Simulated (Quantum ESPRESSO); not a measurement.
# Easy axis of FeCo (c/a = 1.260) with Quantum ESPRESSO

Aim: the energy of FeCo (c/a = 1.260) with its moments along several crystal axes.

Calculated with Quantum ESPRESSO 7.5; PBE; plane waves with PseudoDojo 0.4.1 SR PBE standard potentials, then spin–orbit coupling on the fully relativistic files of the same set.

## 1. Starting point

It takes space group P4/mmm (No. 123, tetragonal). The conventional cell has a = 2.645 Å, b = 2.645 Å, c = 3.333 Å, α = 90.00°, β = 90.00°, γ = 90.00°. Nearest to Fe lie 8 Co at 2.51 Å and 4 Fe at 2.65 Å. Nearest to Co lie 8 Fe at 2.51 Å and 4 Co at 2.65 Å. Farther neighbours are not listed.

The lattice constants were typed from memory of published values and not checked against a source; the cell is strained from them at fixed volume.

## 2. Collinear run on scalar-relativistic files

Contents of pw.in:

```
&CONTROL
  calculation = 'scf'
  prefix = 'pwscf'
  outdir = './tmp'
  pseudo_dir = './pseudo'
  disk_io = 'low'
/
&SYSTEM
  ibrav = 0
  celldm(1) = 8
  nat = 2
  ntyp = 2
  ecutwfc = 82
  nbnd = 26
  occupations = 'smearing'
  smearing = 'fd'
  degauss = 0.00367493
  nspin = 2
  starting_magnetization(1) = 0.175
  starting_magnetization(2) = 0.1176
/
&ELECTRONS
  conv_thr = 4d-11
  electron_maxstep = 150
  mixing_beta = 0.3
/
ATOMIC_SPECIES
Fe     55.8450 Fe.upf
Co     58.9332 Co.upf
CELL_PARAMETERS alat
   0.6248306204188    0.0000000000000    0.0000000000000
   0.0000000000000    0.6248306204188    0.0000000000000
   0.0000000000000    0.0000000000000    0.7872865959006
ATOMIC_POSITIONS crystal
Fe      0.0000000000    0.0000000000    0.0000000000
Co      0.5000000000    0.5000000000    0.5000000000
K_POINTS automatic
10 10 10 0 0 0
```

The run is started by

```bash
> OMP_NUM_THREADS=1 mpirun -n 4 pw.x -nk 4 -in pw.in > pw.out
```

The log of the run:

```text
Program PWSCF v.7.5 starts

     Message from routine setup:
     using ibrav=0 with symmetry is DISCOURAGED, use correct ibrav instead

     K-points division:     npool     =       4
     Subspace diagonalization in iterative solution of the eigenvalue problem:

     G-vector sticks info
     --------------------
     sticks:   dense  smooth     PW     G-vecs:    dense   smooth      PW
     Sum         657     657    197                15773    15773    2697

     Using Slab Decomposition

     bravais-lattice index     =            0
     lattice parameter (alat)  =       8.0000  a.u.
     unit-cell volume          =     157.3720 (a.u.)^3
     number of atoms/cell      =            2
     number of atomic types    =            2
     number of electrons       =        33.00
     number of Kohn-Sham states=           26
     kinetic-energy cutoff     =      82.0000  Ry
     charge density cutoff     =     328.0000  Ry
     scf convergence threshold =      4.0E-11
     mixing beta               =       0.3000
     number of iterations used =            8  plain     mixing
     Exchange-correlation= PBE
                           (   1   4   3   4   0   0   0)

     celldm(1)=   8.000000  celldm(2)=   0.000000  celldm(3)=   0.000000
     celldm(4)=   0.000000  celldm(5)=   0.000000  celldm(6)=   0.000000

     crystal axes: (cart. coord. in units of alat)
               a(1) = (   0.624831   0.000000   0.000000 )
               a(2) = (   0.000000   0.624831   0.000000 )
               a(3) = (   0.000000   0.000000   0.787287 )

     reciprocal axes: (cart. coord. in units 2 pi/alat)
               b(1) = (  1.600434  0.000000  0.000000 )
               b(2) = (  0.000000  1.600434  0.000000 )
               b(3) = (  0.000000  0.000000  1.270185 )

     PseudoPot. # 1 for Fe read from file:
     Fe.upf
     Pseudo is Norm-conserving + core correction, Zval = 16.0
     Generated using ONCVPSP code by D. R. Hamann
     Using radial grid of 1426 points,  6 beta functions with:
                l(1) =   0
                l(2) =   0
                l(3) =   1
                l(4) =   1
                l(5) =   2
                l(6) =   2

     PseudoPot. # 2 for Co read from file:
     Co.upf
     Pseudo is Norm-conserving + core correction, Zval = 17.0
     Generated using ONCVPSP code by D. R. Hamann
     Using radial grid of 1388 points,  6 beta functions with:
                l(1) =   0
                l(2) =   0
                l(3) =   1
                l(4) =   1
                l(5) =   2
                l(6) =   2

     atomic species   valence    mass     pseudopotential
     Fe               16.00    55.84500     Fe( 1.00)
     Co               17.00    58.93320     Co( 1.00)

     Starting magnetic structure
     atomic species   magnetization
     Fe              0.175
     Co              0.118

     16 Sym. Ops., with inversion, found

   Cartesian axes

     site n.     atom                  positions (alat units)
         1        Fe     tau(   1) = (   0.0000000   0.0000000   0.0000000  )
         2        Co     tau(   2) = (   0.3124153   0.3124153   0.3936433  )

     number of k points=   126  Fermi-Dirac smearing, width (Ry)=  0.0037

     Number of k-points >= 100: set verbosity='high' to print them.

     Dense  grid:    15773 G-vectors     FFT dimensions: (  30,  30,  40)

     Generating pointlists ...
     new r_m :   0.2441 (alat units)  1.9528 (a.u.) for type    1
     new r_m :   0.2441 (alat units)  1.9528 (a.u.) for type    2

     Initial potential from superposition of free atoms

     starting charge      32.9993, renormalised to      33.0000
     Starting wfcs are   20 randomized atomic wfcs +    6 random wfcs

     Self-consistent Calculation

     iteration #  1     ecut=    82.00 Ry     beta= 0.30
     Davidson diagonalization with overlap
     ethr =  1.00E-02,  avg # of iterations =  3.6

     Threshold (ethr) on eigenvalues was too large:
     Diagonalizing with lowered threshold

     Davidson diagonalization with overlap
     ethr =  4.40E-04,  avg # of iterations =  1.2

     total energy              =    -556.68917818 Ry
     estimated scf accuracy    <       0.14540753 Ry

     total magnetization       =     4.31 Bohr mag/cell
     absolute magnetization    =     4.36 Bohr mag/cell

     iteration #  2     ecut=    82.00 Ry     beta= 0.30
     Davidson diagonalization with overlap
     ethr =  4.41E-04,  avg # of iterations =  1.6

     total energy              =    -556.61193024 Ry
     estimated scf accuracy    <       2.45549998 Ry

     total magnetization       =     4.20 Bohr mag/cell
     absolute magnetization    =     4.28 Bohr mag/cell

     iteration #  3     ecut=    82.00 Ry     beta= 0.30
     Davidson diagonalization with overlap
     ethr =  4.41E-04,  avg # of iterations =  1.2

     total energy              =    -556.74287242 Ry
     estimated scf accuracy    <       0.02615407 Ry

     total magnetization       =     4.33 Bohr mag/cell
     absolute magnetization    =     4.42 Bohr mag/cell

     [... further iterations left out ...]

     iteration # 11     ecut=    82.00 Ry     beta= 0.30
     Davidson diagonalization with overlap
     ethr =  3.64E-10,  avg # of iterations =  1.0

     total energy              =    -556.75021790 Ry
     estimated scf accuracy    <       0.00000001 Ry

     total magnetization       =     4.35 Bohr mag/cell
     absolute magnetization    =     4.68 Bohr mag/cell

     iteration # 12     ecut=    82.00 Ry     beta= 0.30
     Davidson diagonalization with overlap
     ethr =  3.67E-11,  avg # of iterations =  2.0

     total energy              =    -556.75021790 Ry
     estimated scf accuracy    <          2.9E-09 Ry

     total magnetization       =     4.35 Bohr mag/cell
     absolute magnetization    =     4.68 Bohr mag/cell

     iteration # 13     ecut=    82.00 Ry     beta= 0.30
     Davidson diagonalization with overlap
     ethr =  8.65E-12,  avg # of iterations =  1.0

     total energy              =    -556.75021790 Ry
     estimated scf accuracy    <          2.3E-10 Ry

     total magnetization       =     4.35 Bohr mag/cell
     absolute magnetization    =     4.68 Bohr mag/cell

     iteration # 14     ecut=    82.00 Ry     beta= 0.30
     Davidson diagonalization with overlap
     ethr =  6.92E-13,  avg # of iterations =  1.3

     Magnetic moment per site  (integrated on atomic sphere of radius R)
     atom   1 (R=0.244)  charge= 14.4279  magn=  2.7915
     atom   2 (R=0.244)  charge= 15.6239  magn=  1.6970

     End of self-consistent calculation

     Number of k-points >= 100: set verbosity='high' to print the bands.

     the Fermi energy is    18.0853 ev

!    total energy              =    -556.75021790 Ry
     estimated scf accuracy    <          2.8E-11 Ry
     smearing contrib. (-TS)   =      -0.00122878 Ry
     internal energy E=F+TS    =    -556.74898912 Ry

     The total energy is F=E-TS. E is the sum of the following terms:
     one-electron contribution =    -238.31506871 Ry
     hartree contribution      =     140.36082890 Ry
     xc contribution           =     -91.64240091 Ry
     ewald contribution        =    -367.15234841 Ry

     total magnetization       =     4.35 Bohr mag/cell
     absolute magnetization    =     4.68 Bohr mag/cell

     convergence has been achieved in  14 iterations

=------------------------------------------------------------------------------=
   JOB DONE.
=------------------------------------------------------------------------------=
```

It took 56 s on 4 MPI ranks of Arm Neoverse V1, shared host; peak memory 0.42 GiB; 3.7 min of CPU time.

Spin moment in the atom's sphere by atom:

```csv
atom,spin moment in the atom's sphere (μB)
Fe1,2.79
Co2,1.70
```

Numbers from this step:

```
smearing term TS       : 0.01672 eV
magnetization          : 4.355 μB
absolute magnetization : 4.678 μB
final state            : ferromagnetic
```

## 3. One pass along [001] on 10×10×10

Each pass runs in a folder of its own that holds a copy of a collinear save from that input. The collinear spin density is turned to the axis, and its potential is diagonalised once with spin–orbit coupling on fully relativistic PseudoDojo files; the sums over occupied states, with the smearing term, are then compared.

Contents of pass.in:

```
&CONTROL
  calculation = 'nscf'
  prefix = 'pwscf'
  outdir = './tmp'
  pseudo_dir = './pseudo_fr'
  disk_io = 'nowf'
/
&SYSTEM
  ibrav = 0
  celldm(1) = 8
  nat = 2
  ntyp = 2
  ecutwfc = 82
  nbnd = 48
  occupations = 'smearing'
  smearing = 'fd'
  degauss = 0.00367493
  noncolin = .true.
  lspinorb = .true.
  lforcet = .true.
  starting_magnetization(1) = 0.175
  angle1(1) = 0
  angle2(1) = 0
  starting_magnetization(2) = 0.1176
  angle1(2) = 0
  angle2(2) = 0
/
&ELECTRONS
  conv_thr = 4d-11
  electron_maxstep = 150
  mixing_beta = 0.3
  startingpot = 'file'
  startingwfc = 'random'
  diago_thr_init = 1d-09
  diago_full_acc = .true.
/
ATOMIC_SPECIES
Fe     55.8450 Fe.upf
Co     58.9332 Co.upf
CELL_PARAMETERS alat
   0.6248306204188    0.0000000000000    0.0000000000000
   0.0000000000000    0.6248306204188    0.0000000000000
   0.0000000000000    0.0000000000000    0.7872865959006
ATOMIC_POSITIONS crystal
Fe      0.0000000000    0.0000000000    0.0000000000
Co      0.5000000000    0.5000000000    0.5000000000
K_POINTS automatic
10 10 10 0 0 0
```

The run is started by

```bash
> OMP_NUM_THREADS=1 mpirun -n 4 pw.x -nk 4 -in pass.in > pass.out
```

The log of the run:

```text
[banner, memory and clock lines left out]
Program PWSCF v.7.5 starts

     Fixed quantization axis for GGA:     0.000000    0.000000    1.000000
     Message from routine setup:
     using ibrav=0 with symmetry is DISCOURAGED, use correct ibrav instead

     bravais-lattice index     =            0
     lattice parameter (alat)  =       8.0000  a.u.
     unit-cell volume          =     157.3720 (a.u.)^3
     number of atoms/cell      =            2
     number of atomic types    =            2
     number of electrons       =        33.00
     number of Kohn-Sham states=           48
     kinetic-energy cutoff     =      82.0000  Ry
     charge density cutoff     =     328.0000  Ry
     Exchange-correlation= PBE
                           (   1   4   3   4   0   0   0)
     Noncollinear calculation with spin-orbit

     [... lines left out ...]
     PseudoPot. # 1 for Fe read from file:
     Fe.upf
     Pseudo is Norm-conserving + core correction, Zval = 16.0

     PseudoPot. # 2 for Co read from file:
     Co.upf
     Pseudo is Norm-conserving + core correction, Zval = 17.0

     atomic species   valence    mass     pseudopotential
     Fe               16.00    55.84500     Fe( 1.00)
     Co               17.00    58.93320     Co( 1.00)

     16 Sym. Ops., with inversion, found

   Cartesian axes

     site n.     atom                  positions (alat units)
         1        Fe     tau(   1) = (   0.0000000   0.0000000   0.0000000  )
         2        Co     tau(   2) = (   0.3124153   0.3124153   0.3936433  )

     number of k points=   126  Fermi-Dirac smearing, width (Ry)=  0.0037

     Number of k-points >= 100: set verbosity='high' to print them.

     Dense  grid:    15773 G-vectors     FFT dimensions: (  30,  30,  40)

     Generating pointlists ...
     new r_m :   0.2441 (alat units)  1.9528 (a.u.) for type    1
     new r_m :   0.2441 (alat units)  1.9528 (a.u.) for type    2
     Message from routine read_rhog:
     some spin components not found

 -----------
Spin angles Theta, Phi (degree) =   0.0000  0.0000
 -----------

     The potential is recalculated from file :
     [... lines left out ...]
     Starting wfcs are random

     Band Structure Calculation
     Davidson diagonalization with overlap

     ethr =  1.00E-09,  avg # of iterations = 28.4

     End of band structure calculation

     Number of k-points >= 100: set verbosity='high' to print the bands.

     the Fermi energy is    18.1036 ev
     (compare with:    18.0853 eV, computed in scf)
```

The job ended after 75 s (4 MPI ranks; peak memory 0.27 GiB).

## 4. One pass along [100] on 10×10×10

pass.in, as its differences from that of step 3:

```diff
@@ -21,6 +21,6 @@
   starting_magnetization(1) = 0.175
-  angle1(1) = 0
+  angle1(1) = 90
   angle2(1) = 0
   starting_magnetization(2) = 0.1176
-  angle1(2) = 0
+  angle1(2) = 90
   angle2(2) = 0
```

The log of the run:

```text
     [... lines left out ...]
Program PWSCF v.7.5 starts
     [... lines left out ...]
     number of atoms/cell      =            2
     [... lines left out ...]
     number of electrons       =        33.00
     number of Kohn-Sham states=           48
     kinetic-energy cutoff     =      82.0000  Ry
     charge density cutoff     =     328.0000  Ry
     [... lines left out ...]
     Noncollinear calculation with spin-orbit
     [... lines left out ...]
      8 Sym. Ops., with inversion, found
     [... lines left out ...]
     number of k points=   216  Fermi-Dirac smearing, width (Ry)=  0.0037
     [... lines left out ...]
Spin angles Theta, Phi (degree) =  90.0000  0.0000
     [... lines left out ...]
     the Fermi energy is    18.1056 ev
     (compare with:    18.0853 eV, computed in scf)
```

The job ended after 2.1 min (4 MPI ranks; peak memory 0.27 GiB).

## 5. One pass along [001] on 14×14×14

pass.in, as its differences from that of step 4:

```diff
@@ -21,6 +21,6 @@
   starting_magnetization(1) = 0.175
-  angle1(1) = 90
+  angle1(1) = 0
   angle2(1) = 0
   starting_magnetization(2) = 0.1176
-  angle1(2) = 90
+  angle1(2) = 0
   angle2(2) = 0
@@ -47,2 +47,2 @@
 K_POINTS automatic
-10 10 10 0 0 0
+14 14 14 0 0 0
```

The log of the run:

```text
     [... lines left out ...]
Program PWSCF v.7.5 starts
     [... lines left out ...]
     number of atoms/cell      =            2
     [... lines left out ...]
     number of electrons       =        33.00
     number of Kohn-Sham states=           48
     kinetic-energy cutoff     =      82.0000  Ry
     charge density cutoff     =     328.0000  Ry
     [... lines left out ...]
     Noncollinear calculation with spin-orbit
     [... lines left out ...]
     16 Sym. Ops., with inversion, found
     [... lines left out ...]
     number of k points=   288  Fermi-Dirac smearing, width (Ry)=  0.0037
     [... lines left out ...]
Spin angles Theta, Phi (degree) =   0.0000  0.0000
     [... lines left out ...]
     the Fermi energy is    18.0906 ev
     (compare with:    18.0853 eV, computed in scf)
```

The job ended after 2.8 min (4 MPI ranks; peak memory 0.27 GiB).

## 6. One pass along [100] on 14×14×14

pass.in, as its differences from that of step 5:

```diff
@@ -21,6 +21,6 @@
   starting_magnetization(1) = 0.175
-  angle1(1) = 0
+  angle1(1) = 90
   angle2(1) = 0
   starting_magnetization(2) = 0.1176
-  angle1(2) = 0
+  angle1(2) = 90
   angle2(2) = 0
```

The log of the run:

```text
     [... lines left out ...]
Program PWSCF v.7.5 starts
     [... lines left out ...]
     number of atoms/cell      =            2
     [... lines left out ...]
     number of electrons       =        33.00
     number of Kohn-Sham states=           48
     kinetic-energy cutoff     =      82.0000  Ry
     charge density cutoff     =     328.0000  Ry
     [... lines left out ...]
     Noncollinear calculation with spin-orbit
     [... lines left out ...]
      8 Sym. Ops., with inversion, found
     [... lines left out ...]
     number of k points=   512  Fermi-Dirac smearing, width (Ry)=  0.0037
     [... lines left out ...]
Spin angles Theta, Phi (degree) =  90.0000  0.0000
     [... lines left out ...]
     the Fermi energy is    18.0927 ev
     (compare with:    18.0853 eV, computed in scf)
```

Wall time 4.9 min (4 MPI ranks); peak memory 0.27 GiB.

## 7. The smearing term

The sum of energies times occupations is what pw.x prints as eband (for fewer than 100 k points). With Fermi–Dirac smearing the quantity to compare holds −TS as well, computed here from the energies and weights in the run's XML file (meV a cell, from the first axis, mesh 14×14×14):

```csv
axis,plain sum,−TS,free energy
[001],0.0000,0.0000,0.0000
[100],0.6729,-0.1494,0.5236
```

## 8. Anisotropy

A pass yields neither state nor moment: for the force theorem these columns are the collinear run's. Anisotropy, by row:

```csv
way,mesh,axis,state,energy less the first axis' (meV a primitive cell),largest spin moment (μB),CPU time (s)
force theorem,10x10x10,[001],ferromagnetic,0,2.792,300.2
force theorem,10x10x10,[100],ferromagnetic,0.5867,2.792,499.8
force theorem,14x14x14,[001],ferromagnetic,0,2.792,671.7
force theorem,14x14x14,[100],ferromagnetic,0.5236,2.792,1168
```

## 9. Results

```
state                                         : ferromagnetic
largest spin moment                           : 2.79 μB
easy axis of those tried, on this mesh        : [001]
energy along [100] less [001] (force theorem) : 0.524 meV a primitive cell, 3.6 MJ/m³
```

On 14×14×14, leaving out the smearing term would shift a difference by 0.15 meV, against 0.52 meV for the largest. On this mesh the moments prefer [001] among the axes tried. By the force theorem the difference for the second axis goes 0.59 meV on 10×10×10 and 0.52 meV on 14×14×14, so it has not settled with the mesh. Shape anisotropy is not included. The moments were started parallel in the primitive cell; if the crystal orders otherwise, its anisotropy is another. The cutoff lies under the 96 Ry that these files are usually run at.

[Logs and program files are shortened in this print: banners, set-up blocks, solver, clock and traceback lines can be left out without a mark of their own.]

[Logs are printed without paths, hosts, clocks, repeated set-up lines and the standing remarks that a program may print on its own settings, such as how far it seeks lower states.]

[Hosts, paths, dates, database ids (printed as entryN), source tags and the programs' standing remarks are cut or masked in the printed files.]

[Where a cell is said to come from a database of computed structures, the database is the Materials Project.]
